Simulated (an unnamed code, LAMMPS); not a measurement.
# Liquid mixture of ethanethiol and H2O at 300 K (108 atoms): support functions against a reference, part 2 of 3

Wanted: errors and times of a linear-scaling basis for liquid mixture of ethanethiol and H2O at 300 K (108 atoms). A setting counts as converged where the r.m.s. difference of forces stays under 1 % of the r.m.s. force.

unnamed code; Kohn-Sham DFT, PBE+D3(BJ), PAW (set soft_2), plane waves.

The cell: 18 C, 9 S, 72 H and 9 O. The network of contacts between molecules at the start is that of the classical potential that made the cell. The density was typed from a rule of thumb and may lie off the real one at this temperature. Only the Γ point is sampled, in a cell whose shortest periodic width is 11 Å.

So far. Step 4 (Support functions medium): Forces differ from the reference by 8.0 meV/Å r.m.s., 1.0 % of their size, over a tolerance of 1 %; the energy by -3.6 meV/atom. It took 90 s and 12 cycles; the reference's time can't be set against it, since the two runs asked for unlike analyses.

### 5. Support functions low

The cell is solved in localised support functions.

This step: Kohn-Sham DFT, PBE+D3(BJ), PAW (set soft_2), localised support functions (low) (unnamed code).

Input file input.yaml:

```yaml
crystal:
  lattice:
    - [11.1203, 0.0, 0.0]
    - [0.0, 11.1203, 0.0]
    - [0.0, 0.0, 11.1203]
  atoms:
    [... the 108 atom lines of step 3 ...]
kpoints:
  mp_grid: { grid: [1, 1, 1] }
hamiltonian:
  xc: pbe
  dispersion: d3bj
scf:
  occupations: { method: fixed }
  eigensolver: { kind: { support_functions: { accuracy: low } } }
  max_iter: 150
output:
  forces: true
  eigenvalues: true
```

Command:

```
dft run input.yaml --threads 4 --pin off --max-ram 8192MiB --backend cpu --events-out ev --progress --plain --runs-dir out
```

What it wrote:

```text
[...]
Crystal: 108 atoms, lattice volume = 1375.148 Å³
Basis set: ecut = 420 eV, 26961 PW (Γ), exchange–correlation on 150×150×150 points (8 copies of the dense FFT grid, shifted against one another)
Bands: 152, of which v1, the nominal top of the filled ones, is band 126 counted from 1 (125 counted from 0)
Symmetry: 1 space group operations
k-points: 1
[...]
SCF iter   1: F=—  HF=-18922.107270 eV  |F-HF|=—  |Δ(HF+E_count)|=         —  Δρ=9.22e-2  dr2=1.30e2  ethr=1.00e-1
[...]
SCF iter  10: F=—  HF=-18901.744183 eV  |F-HF|=—  |Δ(HF+E_count)|=   1.18e-3  Δρ=4.09e-5  dr2=2.92e-5  ethr=6.76e-8  κ⁻¹=7.6e-6(r=7)
SCF iter  11: F=-18901.745028 eV  HF=-18901.745029 eV  |F-HF|=9.95e-7  |Δ(HF+E_count)|=   8.45e-4  Δρ=1.43e-5  dr2=4.68e-6  ethr=1.16e-8
SCF 1 converged in 11 iterations: F = -18901.752283 eV  dr2 = 4.68e-6
[...]
SCF converged after 11 iterations
[...]
Free energy (F): -18901.752283 eV
[...]
Internal energy: -18901.752283 eV  (E = F + TS)
E sigma→0 (E₀):  -18901.752283 eV
Fermi energy:    -0.807977 eV
[...]
Σ components = -18901.752283   (vs F -18901.752283, Δ=0.00e0)
--- Forces (eV/Å), atoms counted from 1 ---
  atom   1  C     -1.39809146     0.13945206     1.11486369
  atom   2  C      0.89846022     0.66993327     1.77799935
  atom   3  S     -1.29676750     0.13544379    -0.56515173
  atom   4  H      2.15141482    -0.48803970     0.38765521
[...]
atom 108  H     -0.44919698     0.76978541    -0.40148446
  max |Σ_I F_I| component: 1.95e-3 eV/Å
--- Band table (eV) ---
[...]
```

Run time: 55 s. Hardware: 4 threads of Arm Neoverse V1, shared host; peak memory 2.6 GiB.

Keys that differ from the reference: support_functions.accuracy = "low" and scf.max_iter = 150.

Forces differ from the reference by 7.8 meV/Å r.m.s., 1.00 % of their size, within a tolerance of 1 %; the energy by -3.6 meV/atom. It took 55 s and 11 cycles; the reference's time can't be set against it, since the two runs asked for unlike analyses.

### 6. Support functions high

With localised support functions most steps grow linearly with size, though the diagonalisation grows faster unless the density matrix is cut; this run measures error and cost at this size. Besides, the program derives a nominal cutoff of 631 eV for this run, against the reference's 420.

This step: Kohn-Sham DFT, PBE+D3(BJ), PAW (set soft_2), localised support functions (high) (unnamed code).

input.yaml, the sections that differ from step 5:

```yaml
scf:
  occupations: { method: fixed }
  eigensolver: { kind: { support_functions: { accuracy: high } } }
  max_iter: 150
# crystal, kpoints, hamiltonian, output: as in step 5
```

What it wrote:

```text
[...]
Crystal: 108 atoms, lattice volume = 1375.148 Å³
Basis set: ecut = 631 eV, 49509 PW (Γ), exchange–correlation on 216×216×216 points (8 copies of the dense FFT grid, shifted against one another)
Bands: 152, of which v1, the nominal top of the filled ones, is band 126 counted from 1 (125 counted from 0)
Symmetry: 1 space group operations
k-points: 1
[...]
SCF iter   1: F=—  HF=-18923.271757 eV  |F-HF|=—  |Δ(HF+E_count)|=         —  Δρ=9.24e-2  dr2=1.31e2  ethr=1.00e-1
[...]
SCF iter  15: F=—  HF=-18901.755939 eV  |F-HF|=—  |Δ(HF+E_count)|=   2.64e-4  Δρ=1.59e-6  dr2=3.57e-8  ethr=3.22e-11  κ⁻¹=7.4e-6(r=7)
SCF iter  16: F=-18901.756013 eV  HF=-18901.756013 eV  |F-HF|=2.34e-9  |Δ(HF+E_count)|=   7.35e-5  Δρ=5.92e-7  dr2=9.48e-9  ethr=1.42e-11
SCF 1 converged in 16 iterations: F = -18901.757294 eV  dr2 = 9.48e-9
[...]
SCF converged after 16 iterations
[...]
Free energy (F): -18901.757294 eV
[...]
Internal energy: -18901.757294 eV  (E = F + TS)
E sigma→0 (E₀):  -18901.757294 eV
Fermi energy:    -0.807884 eV
[...]
Σ components = -18901.757294   (vs F -18901.757294, Δ=0.00e0)
--- Forces (eV/Å), atoms counted from 1 ---
  atom   1  C     -1.39818331     0.13949944     1.11427703
  atom   2  C      0.89776669     0.66992806     1.77792601
  atom   3  S     -1.29687065     0.13545283    -0.56543772
  atom   4  H      2.15218743    -0.48784131     0.38789120
[...]
atom 108  H     -0.44913766     0.77005309    -0.40148977
  max |Σ_I F_I| component: 8.44e-4 eV/Å
--- Band table (eV) ---
[...]
```

The job ended after 5.3 min (4 threads; peak memory 6.8 GiB; 21 min of CPU time).

Keys that differ from the reference: support_functions.accuracy = "high" and scf.max_iter = 150.

Forces differ from the reference by 7.7 meV/Å r.m.s., 0.99 % of their size, within a tolerance of 1 %; the energy by -3.6 meV/atom. It took 5.3 min and 16 cycles; the reference's time can't be set against it, since the two runs asked for unlike analyses.

### 7. Support functions medium, radius 3.48 Å

The radius confines each support function; a larger one gives more freedom and more work per atom. Besides, the program derives a nominal cutoff of 464 eV for this run, against the reference's 420.

This step: Kohn-Sham DFT, PBE+D3(BJ), PAW (set soft_2), localised support functions (medium) (unnamed code).

input.yaml, the sections that differ from step 6:

```yaml
scf:
  occupations: { method: fixed }
  eigensolver: { kind: { support_functions: { accuracy: medium, radius: 3.48 } } }
  max_iter: 150
# crystal, kpoints, hamiltonian, output: as in step 6
```

What it wrote:

```text
[...]
Crystal: 108 atoms, lattice volume = 1375.148 Å³
Basis set: ecut = 464 eV, 31343 PW (Γ), exchange–correlation on 180×180×180 points (8 copies of the dense FFT grid, shifted against one another)
Bands: 152, of which v1, the nominal top of the filled ones, is band 126 counted from 1 (125 counted from 0)
Symmetry: 1 space group operations
k-points: 1
[...]
SCF iter   1: F=—  HF=-18921.874623 eV  |F-HF|=—  |Δ(HF+E_count)|=         —  Δρ=9.21e-2  dr2=1.30e2  ethr=1.00e-1
[...]
SCF iter  11: F=—  HF=-18901.747359 eV  |F-HF|=—  |Δ(HF+E_count)|=   9.10e-4  Δρ=1.77e-5  dr2=6.55e-6  ethr=1.46e-8  κ⁻¹=1.5e-5(r=7)
SCF iter  12: F=-18901.748047 eV  HF=-18901.748047 eV  |F-HF|=1.64e-7  |Δ(HF+E_count)|=   6.88e-4  Δρ=7.84e-6  dr2=1.66e-6  ethr=2.60e-9
SCF 1 converged in 12 iterations: F = -18901.755472 eV  dr2 = 1.66e-6
[...]
SCF converged after 12 iterations
[...]
Free energy (F): -18901.755472 eV
[...]
Internal energy: -18901.755472 eV  (E = F + TS)
E sigma→0 (E₀):  -18901.755472 eV
Fermi energy:    -0.807881 eV
[...]
Σ components = -18901.755472   (vs F -18901.755472, Δ=0.00e0)
--- Forces (eV/Å), atoms counted from 1 ---
  atom   1  C     -1.39804585     0.14008787     1.11452875
  atom   2  C      0.89788261     0.66996667     1.77795290
  atom   3  S     -1.29670883     0.13520648    -0.56507843
  atom   4  H      2.15172049    -0.48802809     0.38774703
[...]
atom 108  H     -0.44911162     0.77066359    -0.40119477
  max |Σ_I F_I| component: 1.68e-3 eV/Å
--- Band table (eV) ---
[...]
```

Elapsed: 90 s, on 4 threads; peak memory 3.8 GiB.

Keys that differ from the reference: support_functions.accuracy = "medium", support_functions.radius = 3.48 and scf.max_iter = 150.

Forces differ from the reference by 7.9 meV/Å r.m.s., 1.0 % of their size, over a tolerance of 1 %; the energy by -3.6 meV/atom. It took 90 s and 12 cycles; the reference's time can't be set against it, since the two runs asked for unlike analyses.

### 8. Support functions medium, radius 3.77 Å

The radius confines each support function; a larger one gives more freedom and more work per atom. Besides, the program derives a nominal cutoff of 464 eV for this run, against the reference's 420.

input.yaml, the sections that differ from step 7:

```yaml
scf:
  occupations: { method: fixed }
  eigensolver: { kind: { support_functions: { accuracy: medium, radius: 3.77 } } }
  max_iter: 150
# crystal, kpoints, hamiltonian, output: as in step 7
```

What it wrote:

```text
[...]
Crystal: 108 atoms, lattice volume = 1375.148 Å³
Basis set: ecut = 464 eV, 31343 PW (Γ), exchange–correlation on 180×180×180 points (8 copies of the dense FFT grid, shifted against one another)
Bands: 152, of which v1, the nominal top of the filled ones, is band 126 counted from 1 (125 counted from 0)
Symmetry: 1 space group operations
k-points: 1
[...]
SCF iter   1: F=—  HF=-18922.741530 eV  |F-HF|=—  |Δ(HF+E_count)|=         —  Δρ=9.23e-2  dr2=1.30e2  ethr=1.00e-1
[...]
SCF iter  11: F=—  HF=-18901.750051 eV  |F-HF|=—  |Δ(HF+E_count)|=   6.92e-4  Δρ=1.64e-5  dr2=5.51e-6  ethr=1.48e-8  κ⁻¹=9.6e-6(r=7)
SCF iter  12: F=-18901.750566 eV  HF=-18901.750566 eV  |F-HF|=1.78e-7  |Δ(HF+E_count)|=   5.15e-4  Δρ=7.75e-6  dr2=1.38e-6  ethr=2.19e-9
SCF 1 converged in 12 iterations: F = -18901.755472 eV  dr2 = 1.38e-6
[...]
SCF converged after 12 iterations
[...]
Free energy (F): -18901.755472 eV
[...]
Internal energy: -18901.755472 eV  (E = F + TS)
E sigma→0 (E₀):  -18901.755472 eV
Fermi energy:    -0.807761 eV
[...]
Σ components = -18901.755472   (vs F -18901.755472, Δ=0.00e0)
--- Forces (eV/Å), atoms counted from 1 ---
  atom   1  C     -1.39790719     0.13955916     1.11453565
  atom   2  C      0.89790735     0.66995941     1.77790114
  atom   3  S     -1.29660052     0.13542659    -0.56514037
  atom   4  H      2.15156814    -0.48804586     0.38788771
[...]
atom 108  H     -0.44887750     0.77062503    -0.40109603
  max |Σ_I F_I| component: 9.49e-4 eV/Å
--- Band table (eV) ---
[...]
```

Run time: 99 s. Hardware: 4 threads; peak memory 4.1 GiB; 6.4 min of CPU time.

Keys that differ from the reference: support_functions.accuracy = "medium", support_functions.radius = 3.77 and scf.max_iter = 150.

Forces differ from the reference by 7.9 meV/Å r.m.s., 1.0 % of their size, over a tolerance of 1 %; the energy by -3.6 meV/atom. It took 99 s and 12 cycles; the reference's time can't be set against it, since the two runs asked for unlike analyses.

### 9. Support functions medium, radius 4.02 Å

The radius confines each support function; a larger one gives more freedom and more work per atom. Besides, the program derives a nominal cutoff of 464 eV for this run, against the reference's 420.

input.yaml, the sections that differ from step 8:

```yaml
scf:
  occupations: { method: fixed }
  eigensolver: { kind: { support_functions: { accuracy: medium, radius: 4.02 } } }
  max_iter: 150
# crystal, kpoints, hamiltonian, output: as in step 8
```

What it wrote:

```text
[...]
Crystal: 108 atoms, lattice volume = 1375.148 Å³
Basis set: ecut = 464 eV, 31343 PW (Γ), exchange–correlation on 180×180×180 points (8 copies of the dense FFT grid, shifted against one another)
Bands: 152, of which v1, the nominal top of the filled ones, is band 126 counted from 1 (125 counted from 0)
Symmetry: 1 space group operations
k-points: 1
[...]
SCF iter   1: F=—  HF=-18923.107787 eV  |F-HF|=—  |Δ(HF+E_count)|=         —  Δρ=9.24e-2  dr2=1.30e2  ethr=1.00e-1
[...]
SCF iter  11: F=—  HF=-18901.752138 eV  |F-HF|=—  |Δ(HF+E_count)|=   4.64e-4  Δρ=1.65e-5  dr2=5.29e-6  ethr=1.45e-8  κ⁻¹=9.4e-6(r=7)
SCF iter  12: F=-18901.752480 eV  HF=-18901.752480 eV  |F-HF|=1.49e-7  |Δ(HF+E_count)|=   3.42e-4  Δρ=7.64e-6  dr2=1.28e-6  ethr=2.10e-9
SCF 1 converged in 12 iterations: F = -18901.755472 eV  dr2 = 1.28e-6
[...]
SCF converged after 12 iterations
[...]
Free energy (F): -18901.755472 eV
[...]
Internal energy: -18901.755472 eV  (E = F + TS)
E sigma→0 (E₀):  -18901.755472 eV
Fermi energy:    -0.807716 eV
[...]
Σ components = -18901.755472   (vs F -18901.755472, Δ=0.00e0)
--- Forces (eV/Å), atoms counted from 1 ---
  atom   1  C     -1.39818558     0.13943415     1.11440043
  atom   2  C      0.89768614     0.66997183     1.77778561
  atom   3  S     -1.29665205     0.13550421    -0.56547356
  atom   4  H      2.15180520    -0.48801112     0.38786780
[...]
atom 108  H     -0.44897128     0.77056595    -0.40109673
  max |Σ_I F_I| component: 1.09e-3 eV/Å
--- Band table (eV) ---
[...]
```

The job ended after 1.9 min (4 threads; peak memory 4.5 GiB; 7.5 min of CPU time).

Keys that differ from the reference: support_functions.accuracy = "medium", support_functions.radius = 4.02 and scf.max_iter = 150.

Forces differ from the reference by 7.9 meV/Å r.m.s., 1.0 % of their size, over a tolerance of 1 %; the energy by -3.6 meV/atom. It took 1.9 min and 12 cycles; the reference's time can't be set against it, since the two runs asked for unlike analyses.

### 10. Support functions medium, radius 4.31 Å

The radius confines each support function; a larger one gives more freedom and more work per atom. Besides, the program derives a nominal cutoff of 464 eV for this run, against the reference's 420.

input.yaml, the sections that differ from step 9:

```yaml
scf:
  occupations: { method: fixed }
  eigensolver: { kind: { support_functions: { accuracy: medium, radius: 4.31 } } }
  max_iter: 150
# crystal, kpoints, hamiltonian, output: as in step 9
```

What it wrote:

```text
[...]
Crystal: 108 atoms, lattice volume = 1375.148 Å³
Basis set: ecut = 464 eV, 31343 PW (Γ), exchange–correlation on 180×180×180 points (8 copies of the dense FFT grid, shifted against one another)
Bands: 152, of which v1, the nominal top of the filled ones, is band 126 counted from 1 (125 counted from 0)
Symmetry: 1 space group operations
k-points: 1
[...]
SCF iter   1: F=—  HF=-18923.430195 eV  |F-HF|=—  |Δ(HF+E_count)|=         —  Δρ=9.25e-2  dr2=1.31e2  ethr=1.00e-1
[...]
SCF iter  11: F=—  HF=-18901.753775 eV  |F-HF|=—  |Δ(HF+E_count)|=   2.64e-4  Δρ=1.59e-5  dr2=5.07e-6  ethr=1.35e-8  κ⁻¹=9.0e-6(r=7)
SCF iter  12: F=-18901.753968 eV  HF=-18901.753968 eV  |F-HF|=6.57e-8  |Δ(HF+E_count)|=   1.92e-4  Δρ=7.25e-6  dr2=1.20e-6  ethr=2.01e-9
SCF 1 converged in 12 iterations: F = -18901.755472 eV  dr2 = 1.20e-6
[...]
SCF converged after 12 iterations
[...]
Free energy (F): -18901.755472 eV
[...]
Internal energy: -18901.755472 eV  (E = F + TS)
E sigma→0 (E₀):  -18901.755472 eV
Fermi energy:    -0.807775 eV
[...]
Σ components = -18901.755472   (vs F -18901.755472, Δ=0.00e0)
--- Forces (eV/Å), atoms counted from 1 ---
  atom   1  C     -1.39813485     0.13940161     1.11435042
  atom   2  C      0.89781297     0.67002966     1.77764993
  atom   3  S     -1.29679185     0.13542417    -0.56542440
  atom   4  H      2.15186820    -0.48792452     0.38784821
[...]
atom 108  H     -0.44895590     0.77055348    -0.40105408
  max |Σ_I F_I| component: 1.41e-3 eV/Å
--- Band table (eV) ---
[...]
```

The job ended after 2.6 min (4 threads; peak memory 5.1 GiB; 10 min of CPU time).

Keys that differ from the reference: support_functions.accuracy = "medium", support_functions.radius = 4.31 and scf.max_iter = 150.

Forces differ from the reference by 7.9 meV/Å r.m.s., 1.0 % of their size, over a tolerance of 1 %; the energy by -3.6 meV/atom. It took 2.6 min and 12 cycles; the reference's time can't be set against it, since the two runs asked for unlike analyses.

### 11. Support functions medium, radius 4.85 Å

The radius confines each support function; a larger one gives more freedom and more work per atom. Besides, the program derives a nominal cutoff of 464 eV for this run, against the reference's 420.

input.yaml, the sections that differ from step 10:

```yaml
scf:
  occupations: { method: fixed }
  eigensolver: { kind: { support_functions: { accuracy: medium, radius: 4.85 } } }
  max_iter: 150
# crystal, kpoints, hamiltonian, output: as in step 10
```

What it wrote:

```text
[...]
Crystal: 108 atoms, lattice volume = 1375.148 Å³
Basis set: ecut = 464 eV, 31343 PW (Γ), exchange–correlation on 180×180×180 points (8 copies of the dense FFT grid, shifted against one another)
Bands: 152, of which v1, the nominal top of the filled ones, is band 126 counted from 1 (125 counted from 0)
Symmetry: 1 space group operations
k-points: 1
[...]
SCF iter   1: F=—  HF=-18923.707128 eV  |F-HF|=—  |Δ(HF+E_count)|=         —  Δρ=9.25e-2  dr2=1.31e2  ethr=1.00e-1
[...]
SCF iter  11: F=—  HF=-18901.755127 eV  |F-HF|=—  |Δ(HF+E_count)|=   8.66e-5  Δρ=1.78e-5  dr2=5.89e-6  ethr=1.49e-8  κ⁻¹=1.0e-5(r=7)
SCF iter  12: F=-18901.755184 eV  HF=-18901.755184 eV  |F-HF|=8.57e-8  |Δ(HF+E_count)|=   5.78e-5  Δρ=7.82e-6  dr2=1.28e-6  ethr=2.34e-9
SCF 1 converged in 12 iterations: F = -18901.755472 eV  dr2 = 1.28e-6
[...]
SCF converged after 12 iterations
[...]
Free energy (F): -18901.755472 eV
[...]
Internal energy: -18901.755472 eV  (E = F + TS)
E sigma→0 (E₀):  -18901.755472 eV
Fermi energy:    -0.807766 eV
[...]
Σ components = -18901.755472   (vs F -18901.755472, Δ=0.00e0)
--- Forces (eV/Å), atoms counted from 1 ---
  atom   1  C     -1.39815746     0.13940495     1.11439259
  atom   2  C      0.89784044     0.66988272     1.77768913
  atom   3  S     -1.29697750     0.13542266    -0.56533350
  atom   4  H      2.15187534    -0.48792245     0.38782224
[...]
atom 108  H     -0.44884237     0.77059984    -0.40098503
  max |Σ_I F_I| component: 6.23e-4 eV/Å
--- Band table (eV) ---
[...]
```

Wall time 3.9 min (4 threads); peak memory 6.3 GiB.

Keys that differ from the reference: support_functions.accuracy = "medium", support_functions.radius = 4.85 and scf.max_iter = 150.

Forces differ from the reference by 7.9 meV/Å r.m.s., 1.0 % of their size, over a tolerance of 1 %; the energy by -3.6 meV/atom. It took 3.9 min and 12 cycles; the reference's time can't be set against it, since the two runs asked for unlike analyses.

### 12. Support functions medium, radius 5.39 Å

The radius confines each support function; a larger one gives more freedom and more work per atom. Besides, the program derives a nominal cutoff of 464 eV for this run, against the reference's 420.

input.yaml, the sections that differ from step 11:

```yaml
scf:
  occupations: { method: fixed }
  eigensolver: { kind: { support_functions: { accuracy: medium, radius: 5.39 } } }
  max_iter: 150
# crystal, kpoints, hamiltonian, output: as in step 11
```

What it wrote:

```text
[...]
Crystal: 108 atoms, lattice volume = 1375.148 Å³
Basis set: ecut = 464 eV, 31343 PW (Γ), exchange–correlation on 180×180×180 points (8 copies of the dense FFT grid, shifted against one another)
Bands: 152, of which v1, the nominal top of the filled ones, is band 126 counted from 1 (125 counted from 0)
Symmetry: 1 space group operations
k-points: 1
[...]
SCF iter   1: F=—  HF=-18923.913645 eV  |F-HF|=—  |Δ(HF+E_count)|=         —  Δρ=9.26e-2  dr2=1.31e2  ethr=1.00e-1
[...]
SCF iter  11: F=—  HF=-18901.755455 eV  |F-HF|=—  |Δ(HF+E_count)|=   1.51e-5  Δρ=1.86e-5  dr2=6.32e-6  ethr=1.61e-8  κ⁻¹=1.0e-5(r=7)
SCF iter  12: F=-18901.755461 eV  HF=-18901.755461 eV  |F-HF|=9.87e-8  |Δ(HF+E_count)|=   6.32e-6  Δρ=8.14e-6  dr2=1.30e-6  ethr=2.51e-9
SCF 1 converged in 12 iterations: F = -18901.755472 eV  dr2 = 1.30e-6
[...]
SCF converged after 12 iterations
[...]
Free energy (F): -18901.755472 eV
[...]
Internal energy: -18901.755472 eV  (E = F + TS)
E sigma→0 (E₀):  -18901.755472 eV
Fermi energy:    -0.807700 eV
[...]
Σ components = -18901.755472   (vs F -18901.755472, Δ=0.00e0)
--- Forces (eV/Å), atoms counted from 1 ---
  atom   1  C     -1.39815761     0.13943045     1.11440328
  atom   2  C      0.89784508     0.66986121     1.77772335
  atom   3  S     -1.29701080     0.13545237    -0.56536490
  atom   4  H      2.15185707    -0.48793359     0.38783165
[...]
atom 108  H     -0.44884035     0.77059110    -0.40096517
  max |Σ_I F_I| component: 5.19e-4 eV/Å
--- Band table (eV) ---
[...]
```

Run time: 6 min. Hardware: 4 threads; peak memory 7.1 GiB.

Keys that differ from the reference: support_functions.accuracy = "medium", support_functions.radius = 5.39 and scf.max_iter = 150.

Forces differ from the reference by 7.9 meV/Å r.m.s., 1.0 % of their size, over a tolerance of 1 %; the energy by -3.6 meV/atom. It took 6 min and 12 cycles; the reference's time can't be set against it, since the two runs asked for unlike analyses.

(Part 2 of 3 ends here.)

[Logs are printed without paths, hosts, clocks, repeated set-up lines and the standing remarks that a program may print on its own settings, such as how far it seeks lower states.]

[Hosts, paths, dates, database ids (printed as entryN), source tags and the programs' standing remarks are cut or masked in the printed files.]
